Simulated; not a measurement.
# Photoemission of amorphous Ga2O3, part 2 of 2

Aim: make a small model of amorphous Ga2O3 and see how disorder spreads its core levels and valence spectrum.

DFT, PBE, plane-wave PAW, scalar-relativistic; PAW set soft_1.

So far. Step 5 (Dynamics at 300 K): Beyond half the shortest lattice vector, 3.7 Å, g(r) counts periodic images.

## 6. Relaxation

The quenched cell is relaxed to a local minimum.

input.yaml

```yaml
crystal:
  lattice:
    - [7.4356147782, 0.0, 0.0]
    - [0.0, 7.4356147782, 0.0]
    - [0.0, 0.0, 7.4356147782]
  atoms:
    - { symbol: Ga, position: [0.4439439972, 0.3436080174, 0.5555239119] }
    - { symbol: Ga, position: [0.1788061555, 1.1595238437, 0.8948156793] }
    - { symbol: Ga, position: [-0.3386093751, 1.0201641054, 0.6889566384] }
    - { symbol: Ga, position: [0.666618413, 0.0716626098, 0.2991493245] }
    - { symbol: Ga, position: [0.780802015, 0.4467003518, 0.8125426325] }
    - { symbol: Ga, position: [0.4467009673, 0.4566628142, 0.112956328] }
    - { symbol: Ga, position: [0.1784169926, 0.7498624147, 0.8240710366] }
    - { symbol: Ga, position: [0.7921562271, 0.732788863, 0.4430048177] }
[... 23 atom lines left out ...]
    - { symbol: O, position: [0.2920899634, 0.6482207918, 0.0385230969] }
    - { symbol: O, position: [0.6200189804, 0.8315015832, 0.2518978346] }
    - { symbol: O, position: [0.9547125766, 0.7372837451, 0.9392929012] }
    - { symbol: O, position: [0.2262446187, 0.8777021644, 0.3353914092] }
kpoints:
  mp_grid: { grid: [2, 2, 2] }
scf:
  occupations: { method: fermi_dirac, width: 0.03 }
  n_extra_bands: 25
hamiltonian:
  xc: pbe
  pseudopotentials: { kind: paw, paw: { folder: soft_1 } }
output:
  forces: true
relax:
  f_tol: 0.05
  max_steps: 60
```

Command:

```sh
dft run input.yaml --threads 8 --pin off --max-ram 23552MiB --backend cpu --events-out ev --progress --plain --runs-dir out
```

Wall time 39 s (8 threads of Arm Neoverse V2, shared host); peak memory 2.7 GiB.

The steps of the relaxation:

| step | energy less that of the first step (eV) | largest force component (eV/Å) |
| --- | --- | --- |
| 1 | 0.0000 | 2.4513 |
| 2 | -1.1255 | 1.4902 |
| 3 | -1.6089 | 0.1975 |
| 4 | -1.6878 | 0.2232 |
| 5 | -1.7387 | 0.3777 |
| 6 | -1.8079 | 0.0918 |
| 7 | -1.8155 | 0.0351 |

The atoms that moved most (Å):

| atom | dx | dy | dz | length |
| --- | --- | --- | --- | --- |
| Ga3 | -0.622 | -0.112 | 0.212 | 0.666 |
| O17 | 0.471 | 0.020 | 0.105 | 0.483 |
| O16 | -0.293 | 0.023 | 0.264 | 0.395 |
| O18 | 0.272 | -0.199 | -0.165 | 0.375 |
| O15 | -0.211 | -0.089 | -0.246 | 0.336 |
| O21 | -0.293 | -0.056 | 0.130 | 0.326 |
| O33 | 0.323 | -0.037 | 0.005 | 0.325 |
| Ga5 | -0.101 | -0.283 | -0.019 | 0.301 |

Numbers from this step:

```yaml
free_energy: -64884.2927 eV
fermi_energy: 7.742 eV
gap_by_band_count: 1.725 eV
```

The relaxation ends 52 meV an atom lower, with a largest force component of 0.035 eV/Å.

## 7. Valence states

First the ground state, then the DOS by atom and shell, which the cross sections turn into spectra.

input.yaml

```yaml
crystal:
  lattice:
    - [7.4356147782, 0.0, 0.0]
    - [0.0, 7.4356147782, 0.0]
    - [0.0, 0.0, 7.4356147782]
  atoms:
    - { symbol: Ga, position: [0.4296780551, 0.3326405134, 0.5438356257] }
    - { symbol: Ga, position: [0.1813621694, 1.1707966159, 0.8833069421] }
    - { symbol: Ga, position: [-0.4222364964, 1.0050544354, 0.7174364883] }
    - { symbol: Ga, position: [0.6829134826, 0.0751661493, 0.3176928714] }
    - { symbol: Ga, position: [0.7672455967, 0.4087008631, 0.8099438566] }
    - { symbol: Ga, position: [0.4634469869, 0.4617546416, 0.119177129] }
    - { symbol: Ga, position: [0.2051224211, 0.754443435, 0.8292061397] }
    - { symbol: Ga, position: [0.7851416009, 0.744827265, 0.4730977886] }
[... 23 atom lines left out ...]
    - { symbol: O, position: [0.3014291881, 0.6523368581, 0.0409375181] }
    - { symbol: O, position: [0.6634626682, 0.8265721203, 0.2525293484] }
    - { symbol: O, position: [0.9716744062, 0.7169611367, 0.9339416976] }
    - { symbol: O, position: [0.218609633, 0.8800331095, 0.349103882] }
kpoints:
  mp_grid: { grid: [2, 2, 2] }
scf:
  occupations: { method: fermi_dirac, width: 0.03 }
  n_extra_bands: 25
hamiltonian:
  xc: pbe
  pseudopotentials: { kind: paw, paw: { folder: soft_1 } }
output:
  forces: true
  stress: true
  dos:
    projected:
      site_lists:
        Ga: [0, 1, 2, 3, 4, 5, 6, 7, 8, 9, 10, 11, 12, 13]
        O: [14, 15, 16, 17, 18, 19, 20, 21, 22, 23, 24, 25, 26, 27, 28, 29, 30, 31, 32, 33, 34]
    de: 0.05
    e_range: [-30, 12]
    method: { smearing: { sigma: 0.15, scheme: gaussian } }
  write_density: true
  write_potential: true
  elf: true
  volumetric_format: npy
```

Run time: 11 s. Hardware: 8 threads; peak memory 2.7 GiB.

A gap read on the k-mesh alone can miss the band edges.

This step gave:

- pressure: 7.662 GPa
- gap on the k-mesh: 1.725 eV
- zero of energy: valence-band maximum
- share of occupied states in no projected shell: 0.0024 of the occupied states in the window

The DOS has structure finer than the step of the table below, so its rows give means over 1 eV, whole bins alone (the curve runs from -21.1 to 8.51 eV). Peaks (eV: height): total -17.7: 27.5, -13.2: 158, -1.3: 30.7; O 2p -1.3: 28.6; Ga 3d -13.2: 154; Ga 4p -18.1: 3.75, -4.0: 2.86, 6.1: 3.60, 7.7: 7.34; Ga 4s -7.0: 3.26, 4.3: 2.29, 6.0: 5.20, 6.8: 3.47.

DOS against E, zero at the valence-band maximum; means over each step; values in states/eV/cell:

| E (eV) | total | O 2p | Ga 3d | Ga 4p | Ga 4s | O 2s |
| --- | --- | --- | --- | --- | --- | --- |
| -20 | 0.00125 | 0 | 0 | 3.7e-5 | 3.7e-4 | 8.1e-4 |
| -19 | 6.83 | 0.0399 | 0.317 | 1.05 | 0.935 | 4.46 |
| -18 | 23.3 | 0.123 | 2.31 | 3.39 | 1.04 | 16.4 |
| -17 | 11.8 | 0.0912 | 1.64 | 1.43 | 0.266 | 8.37 |
| -16 | 0.0131 | 1.5e-4 | 0.00209 | 0.00140 | 2.8e-4 | 0.00914 |
| -15 | 0 | 0 | 0 | 0 | 0 | 0 |
| -14 | 7.74 | 0.195 | 7.49 | 0.0150 | 0.0101 | 0.0219 |
| -13 | 115 | 1.58 | 111 | 0.534 | 0.235 | 1.20 |
| -12 | 17.6 | 0.174 | 15.0 | 0.380 | 0.115 | 1.92 |
| -11 | 0.00422 | 5.0e-5 | 0.00331 | 8.1e-5 | 3.1e-5 | 7.4e-4 |
| -10 | 0 | 0 | 0 | 0 | 0 | 0 |
| -9 | 0 | 0 | 0 | 0 | 0 | 0 |
| -8 | 0.0408 | 0.0248 | 8.3e-4 | 0.00160 | 0.0130 | 4.6e-4 |
| -7 | 7.97 | 4.92 | 0.152 | 0.410 | 2.26 | 0.196 |
| -6 | 11.3 | 7.14 | 0.229 | 0.753 | 2.66 | 0.479 |
| -5 | 11.0 | 7.63 | 0.190 | 1.53 | 1.15 | 0.416 |
| -4 | 17.0 | 12.8 | 0.303 | 2.68 | 0.668 | 0.487 |
| -3 | 19.6 | 16.0 | 0.335 | 2.35 | 0.407 | 0.400 |
| -2 | 24.8 | 22.0 | 0.379 | 1.65 | 0.227 | 0.364 |
| -1 | 26.3 | 24.8 | 0.327 | 0.637 | 0.0956 | 0.206 |
| 0 | 8.05 | 7.75 | 0.0692 | 0.108 | 0.0138 | 0.0350 |
| 1 | 0.00732 | 4.8e-4 | 0 | 1.9e-4 | 0.00451 | 0.00204 |
| 2 | 0.243 | 0.0154 | 4.1e-4 | 0.00620 | 0.150 | 0.0678 |
| 3 | 1.22 | 0.295 | 0.00236 | 0.209 | 0.437 | 0.261 |
| 4 | 3.37 | 0.877 | 0.00586 | 0.687 | 1.13 | 0.613 |
| 5 | 5.62 | 1.36 | 0.00830 | 1.31 | 2.07 | 0.731 |
| 6 | 11.2 | 2.68 | 0.0173 | 3.00 | 4.02 | 1.07 |
| 7 | 10.5 | 2.23 | 0.0147 | 4.18 | 2.84 | 0.709 |
| 8 | 12.1 | 2.01 | 0.0169 | 6.58 | 1.86 | 0.718 |

This run's widths, added to any smearing of the DOS itself: Gaussian 0.2 eV, Lorentzian 0.05 eV plus 0.08 an eV of depth. Table of intensity by binding energy, zero at the valence-band maximum; values in % of the maximum within 13 eV:

| binding energy (eV) | 21.2 eV | 150 eV | 900 eV | 1486.7 eV | 8047.8 eV |
| --- | --- | --- | --- | --- | --- |
| -1 | 1.48 | 0.394 | 0.280 | 0.304 | 0.911 |
| 0 | 28.8 | 3.44 | 0.917 | 0.923 | 2.33 |
| 1 | 90.6 | 10.6 | 2.71 | 2.78 | 8.23 |
| 2 | 81.4 | 9.82 | 3.05 | 3.45 | 14.7 |
| 3 | 60.0 | 7.54 | 2.87 | 3.52 | 19.8 |
| 4 | 48.1 | 6.39 | 2.95 | 3.85 | 26.9 |
| 5 | 28.9 | 4.36 | 2.52 | 3.49 | 32.9 |
| 6 | 25.5 | 4.42 | 3.13 | 4.67 | 58.3 |
| 7 | 17.4 | 3.56 | 2.76 | 3.95 | 47.5 |
| 8 | 2.89 | 2.06 | 1.94 | 2.15 | 9.07 |
| 9 | 1.12 | 2.75 | 2.72 | 2.84 | 5.82 |
| 10 | 0.641 | 4.72 | 4.73 | 4.85 | 7.31 |
| 11 | 0.427 | 10.8 | 10.9 | 11.1 | 14.5 |
| 12 | - | 40.2 | 40.4 | 41.0 | 50.2 |
| 13 | - | 100 | 100 | 100 | 99.9 |
| 14 | - | 37.1 | 37.1 | 37.3 | 39.9 |
| 15 | - | 10.9 | 11.2 | 11.7 | 20.4 |
| 16 | - | 6.79 | 7.47 | 8.85 | 31.0 |
| 17 | - | 9.15 | 11.1 | 15.0 | 77.3 |
| 18 | - | 10.2 | 12.9 | 18.4 | 107 |
| 19 | - | 5.65 | 7.20 | 10.3 | 63.2 |
| 20 | - | 2.41 | 2.94 | 4.02 | 22.6 |
| 21 | - | 1.35 | 1.58 | 2.06 | 10.2 |

Maxima picked by a test of local sharpness, so broad peaks and shoulders can be missing; peaks within 0.45 eV of a curve's cut are left out. Valence peaks, by row:

| photon energy (eV) | binding energy (eV) | height (% of the maximum within 13 eV) | main shell | its share (%) |
| --- | --- | --- | --- | --- |
| 21.2 | 6.018 | 25.55 | O 2p | 97.58 |
| 21.2 | 1.318 | 100 | O 2p | 99.23 |
| 150 | 17.72 | 10.53 | O 2s | 61.05 |
| 150 | 13.07 | 100.7 | Ga 3d | 98.76 |
| 150 | 1.318 | 11.74 | O 2p | 89.71 |
| 900 | 17.77 | 13.23 | O 2s | 66.47 |
| 900 | 13.07 | 100.7 | Ga 3d | 98.66 |
| 1487 | 17.82 | 18.67 | O 2s | 73.67 |
| 1487 | 13.07 | 100.6 | Ga 3d | 97.88 |
| 8048 | 17.92 | 107.3 | O 2s | 81.61 |
| 8048 | 13.02 | 100 | Ga 3d | 83.52 |
| 8048 | 6.318 | 61.13 | Ga 4s | 88.83 |

Shapes are the site's partial DOS without matrix elements, which overweights lines from ligand s bands. The intensity by emission energy less the core level's binding energy, zero at the valence-band maximum; read off at these points; 7 of 9 lines; values in % of the unpolarised maximum:

| emission energy less the core level's binding energy (eV) | Ga K-beta valence | Ga K-beta valence, E along x | Ga K-beta valence, E along y | Ga K-beta valence, E along z | Ga L3-N1 | O K | O K, E along x |
| --- | --- | --- | --- | --- | --- | --- | --- |
| -21.0 | 17.1 | 15.7 | 17.9 | 17.7 | 5.87 | 0.136 | 0.133 |
| -20.0 | 29.2 | 26.8 | 30.6 | 30.3 | 12.1 | 0.186 | 0.183 |
| -19.0 | 49.2 | 45.0 | 51.3 | 51.2 | 24.5 | 0.310 | 0.308 |
| -18.0 | 63.0 | 57.9 | 65.3 | 65.6 | 27.3 | 0.459 | 0.460 |
| -17.0 | 53.4 | 49.5 | 56.0 | 54.7 | 17.3 | 0.481 | 0.476 |
| -16.0 | 34.3 | 31.7 | 36.2 | 34.9 | 9.07 | 0.448 | 0.432 |
| -15.0 | 22.6 | 21.1 | 23.7 | 23.0 | 5.87 | 0.661 | 0.631 |
| -14.0 | 19.3 | 18.3 | 20.0 | 19.6 | 6.08 | 1.80 | 1.71 |
| -13.0 | 20.5 | 19.8 | 20.9 | 20.7 | 8.54 | 3.50 | 3.31 |
| -12.0 | 18.4 | 18.0 | 18.6 | 18.5 | 7.53 | 1.64 | 1.54 |
| -11.0 | 13.7 | 13.4 | 13.8 | 13.8 | 5.62 | 0.942 | 0.895 |
| -10.0 | 11.8 | 11.7 | 12.0 | 11.9 | 6.44 | 1.01 | 0.963 |
| -9.0 | 13.2 | 13.0 | 13.3 | 13.3 | 10.6 | 1.55 | 1.47 |
| -8.0 | 18.8 | 18.5 | 19.0 | 19.0 | 26.3 | 3.69 | 3.52 |
| -7.0 | 31.6 | 30.8 | 31.9 | 32.1 | 79.7 | 17.7 | 16.7 |
| -6.0 | 49.7 | 49.4 | 49.9 | 49.8 | 96.9 | 26.3 | 23.8 |
| -5.0 | 75.2 | 77.1 | 74.6 | 74.0 | 62.3 | 30.4 | 28.4 |
| -4.0 | 97.6 | 102 | 96.3 | 94.9 | 39.7 | 48.5 | 45.7 |
| -3.7 | 99.8 | 104 | 98.8 | 96.4 | 34.7 | 51.7 | 48.8 |
| -3.6 | 100.0 | 104 | 99.1 | 96.4 | 33.2 | 52.7 | 50.0 |
| -3.5 | 99.9 | 104 | 99.2 | 96.2 | 31.8 | 53.8 | 51.5 |
| -3.0 | 96.6 | 101 | 96.1 | 92.2 | 25.7 | 61.6 | 60.0 |
| -2.0 | 76.2 | 81.3 | 74.0 | 73.5 | 15.9 | 83.8 | 91.2 |
| -1.0 | 47.0 | 51.3 | 43.5 | 46.2 | 8.72 | 93.8 | 93.8 |
| 0.0 | 24.5 | 27.4 | 22.2 | 23.8 | 4.06 | 31.7 | 44.2 |
| 1.0 | 13.0 | 14.3 | 12.1 | 12.6 | 2.28 | 2.69 | 2.90 |

Shapes are the site's partial DOS without matrix elements, which overweights lines from ligand s bands. Emission peaks, by row:

| line | energy (eV) | height (%) |
| --- | --- | --- |
| Ga K-beta valence | -17.92 | 63.09 |
| Ga K-beta valence | -3.568 | 100 |
| Ga K-beta valence, E along x | -17.87 | 58.11 |
| Ga K-beta valence, E along x | -3.518 | 104.5 |
| Ga K-beta valence, E along y | -17.92 | 65.43 |
| Ga K-beta valence, E along y | -3.518 | 99.21 |
| Ga K-beta valence, E along z | -17.92 | 65.72 |
| Ga K-beta valence, E along z | -3.668 | 96.47 |
| Ga L3-N1 | -18.37 | 28.5 |
| Ga L3-N1 | -12.72 | 8.767 |
| Ga L3-N1 | -6.318 | 100 |
| O K | -1.318 | 100 |
| O K, E along x | -1.418 | 109.6 |
| O K, E along y | -1.168 | 89.02 |
| O K, E along z | -1.268 | 103.6 |

Recipe: projected DOS times atomic cross section and asymmetry factor (linear light, 0° from the polarisation), occupied states only, Fermi edge at 300 K, a Lorentzian width of 0.05 eV growing by 0.08 eV per eV of binding energy, and a resolution of 0.2 eV. Curves are cut 10 eV under the photon energy, above any shell that the free atom's threshold puts out of reach, or at the lower edge of the window: 11.2 eV at 21.2 eV, 21.1 eV at 150 eV, 21.1 eV at 900 eV, 21.1 eV at 1486.7 eV and 21.1 eV at 8047.8 eV. Matrix elements of the solid and inelastic losses aren't modelled, nor non-dipole terms, which matter above 3 keV.

How the area divides among the shells (%):

| shell | 21.2 eV | 150 eV | 900 eV | 1486.7 eV | 8047.8 eV |
| --- | --- | --- | --- | --- | --- |
| Ga 4s | 0.0 | 0.4 | 1.5 | 3.2 | 28.1 |
| Ga 4p | 2.0 | 0.1 | 1.0 | 1.7 | 3.7 |
| Ga 3d | 0.0 | 77.0 | 82.8 | 75.6 | 24.5 |
| O 2s | 0.0 | 8.4 | 12.3 | 17.7 | 43.0 |
| O 2p | 98.0 | 14.1 | 2.3 | 1.8 | 0.6 |

Cross sections used, in Mb an electron:

| shell | 21.2 eV | 150 eV | 900 eV | 1486.7 eV | 8047.8 eV |
| --- | --- | --- | --- | --- | --- |
| Ga 4s | 0.0091 | 0.022 | 0.0014 | 5.8e-4 | 1.6e-5 |
| Ga 4p | 0.35 | 0.0076 | 6.4e-4 | 2.1e-4 | 1.9e-6 |
| Ga 3d | - | 0.57 | 0.0079 | 0.0015 | 2.2e-6 |
| O 2s | - | 0.15 | 0.0034 | 9.4e-4 | 7.3e-6 |
| O 2p | 2.7 | 0.098 | 3.7e-4 | 6.3e-5 | 9.4e-8 |

The largest force component on a free atom is 0.035 eV/Å, a little over the usual target of 0.03 eV/Å.

## 8. Z+1 stand-in on atom 1

System of this step: Ga13GeO21. The cell holds 35 atoms: 1 Ge, 13 Ga and 21 O. Cell: a = 7.436 Å, b = 7.436 Å, c = 7.436 Å, α = 90.0°, β = 90.0°, γ = 90.0°.

An atom with a screened core hole acts much like the next element, so total energies with that element on different sites give core-level shifts.

Changes to input.yaml since step 7:

```diff
@@ -6,3 +6,3 @@
   atoms:
-    - { symbol: Ga, position: [0.4296780551, 0.3326405134, 0.5438356257] }
+    - { symbol: Ge, position: [0.4296780551, 0.3326405134, 0.5438356257] }
     - { symbol: Ga, position: [0.1813621694, 1.1707966159, 0.8833069421] }
@@ -45,3 +45,3 @@
   occupations: { method: fermi_dirac, width: 0.03 }
-  n_extra_bands: 25
+  n_extra_bands: 27
 hamiltonian:
@@ -52,13 +52 @@
   stress: true
-  dos:
-    projected:
-      site_lists:
-        Ga: [0, 1, 2, 3, 4, 5, 6, 7, 8, 9, 10, 11, 12, 13]
-        O: [14, 15, 16, 17, 18, 19, 20, 21, 22, 23, 24, 25, 26, 27, 28, 29, 30, 31, 32, 33, 34]
-    de: 0.05
-    e_range: [-30, 12]
-    method: { smearing: { sigma: 0.15, scheme: gaussian } }
-  write_density: true
-  write_potential: true
-  elf: true
-  volumetric_format: npy
```

It took 7.9 s on 8 threads; peak memory 2.7 GiB; 60 s of CPU time.

This run has no spin polarisation although its electron count is odd.

This step gave:

| Item | Value |
| --- | --- |
| free energy | -65394.1751 eV |
| energy at zero smearing | -65394.1738 eV |
| smearing term TS | 0.002650 eV |
| Fermi energy | 9.642 eV |
| pressure | 9.332 GPa |

The largest force, 1.07 eV/Å, shows that the atoms would still move at this level, mesh and basis.

## 9. Z+1 stand-in on atom 2

System of this step: Ga13GeO21. The cell holds 35 atoms: 13 Ga, 1 Ge and 21 O. Its edges and angles: a = 7.436 Å, b = 7.436 Å, c = 7.436 Å, α = 90.0°, β = 90.0°, γ = 90.0°.

The same swap on atom 2.

Changes to input.yaml since step 8:

```diff
@@ -6,4 +6,4 @@
   atoms:
-    - { symbol: Ge, position: [0.4296780551, 0.3326405134, 0.5438356257] }
-    - { symbol: Ga, position: [0.1813621694, 1.1707966159, 0.8833069421] }
+    - { symbol: Ga, position: [0.4296780551, 0.3326405134, 0.5438356257] }
+    - { symbol: Ge, position: [0.1813621694, 1.1707966159, 0.8833069421] }
     - { symbol: Ga, position: [-0.4222364964, 1.0050544354, 0.7174364883] }
```

It took 7.6 s on 8 threads; peak memory 2.7 GiB.

This step gave:

* free energy: -65394.4080 eV
* energy at zero smearing: -65394.4071 eV
* smearing term TS: 0.001759 eV
* Fermi energy: 9.874 eV
* pressure: 9.264 GPa

The run ends at a pressure of 9.26 GPa, with forces up to 1.1 eV/Å.

## 10. Z+1 stand-in on atom 3

System of this step: Ga13GeO21. The cell holds 35 atoms: 13 Ga, 1 Ge and 21 O. Cell: a = 7.436 Å, b = 7.436 Å, c = 7.436 Å, α = 90.0°, β = 90.0°, γ = 90.0°.

The same swap on atom 3.

Changes to input.yaml since step 9:

```diff
@@ -7,4 +7,4 @@
     - { symbol: Ga, position: [0.4296780551, 0.3326405134, 0.5438356257] }
-    - { symbol: Ge, position: [0.1813621694, 1.1707966159, 0.8833069421] }
-    - { symbol: Ga, position: [-0.4222364964, 1.0050544354, 0.7174364883] }
+    - { symbol: Ga, position: [0.1813621694, 1.1707966159, 0.8833069421] }
+    - { symbol: Ge, position: [-0.4222364964, 1.0050544354, 0.7174364883] }
     - { symbol: Ga, position: [0.6829134826, 0.0751661493, 0.3176928714] }
```

The job ended after 7.7 s (8 threads; peak memory 2.7 GiB; 59 s of CPU time).

This step gave:

* free energy: -65394.5694 eV
* energy at zero smearing: -65394.5665 eV
* smearing term TS: 0.005951 eV
* Fermi energy: 9.840 eV
* pressure: 9.178 GPa

The run ends at a pressure of 9.18 GPa, with forces up to 1.2 eV/Å.

## 11. Shifts from the Z+1 runs

An atom with a screened core hole acts like the next element, so the difference of two such total energies is the shift between the two sites; positive is more bound. Shifts count from the last listed atom of each element.

| atom | region | replaced by | shell meant | free energy (eV) | shift (eV) |
| --- | --- | --- | --- | --- | --- |
| Ga1 | - | Ge | 2p | -65394.175 | +0.39 |
| Ga2 | - | Ge | 2p | -65394.408 | +0.16 |
| Ga3 | - | Ge | 2p | -65394.569 | +0.00 |

The stand-in's nearest image is 7.4 Å away. The method gives no absolute levels and the same shift for every shell of an atom.

## 12. Summary of results

```json
{"strongest listed peak within 13 eV of the zero, at 21.2 eV": "1.3 eV binding, mostly O 2p", "spread of the Ga level over the listed sites": "0.39 eV"}
```

Over the listed sites the core levels spread as follows: Ga 0.39 eV. Among the sites run, the most bound Ga 2p level is that of Ga1, bonded to 4 O; the least bound, 0.39 eV shallower, that of Ga3, bonded to 4 O. At 21.2 eV the valence spectrum has its highest listed peaks within 10.8 eV at 1.3 eV (O 2p) and 6.0 eV (O 2p). The shell named is the one with most of the intensity, cross sections included, not always the one with most states there. In the main run, from 1486.7 eV towards hard X-rays the O 2s share grows by 25 points, as its cross section falls more slowly with photon energy than those of the shells it gains on. Semilocal functionals put filled localised shells such as Ga 3d too near the top of the filled states. The spectra rest on a 2×2×2 mesh, so closely spaced maxima can be ripples of the mesh. The dynamics last under a picosecond in a cell of a few dozen atoms, so the model holds more coordination defects than a real glass, and only a few sites got holes.

[Logs are printed without paths, hosts, clocks, repeated set-up lines and the standing remarks that a program may print on its own settings, such as how far it seeks lower states.]

[Hosts, paths, dates, database ids (printed as entryN), source tags and the programs' standing remarks are cut or masked in the printed files.]

[Maps of the electrostatic potential energy from the program leave out the sawtooth potential of an applied field or a dipole correction, so their vacuum need not be flat; work functions include it.]
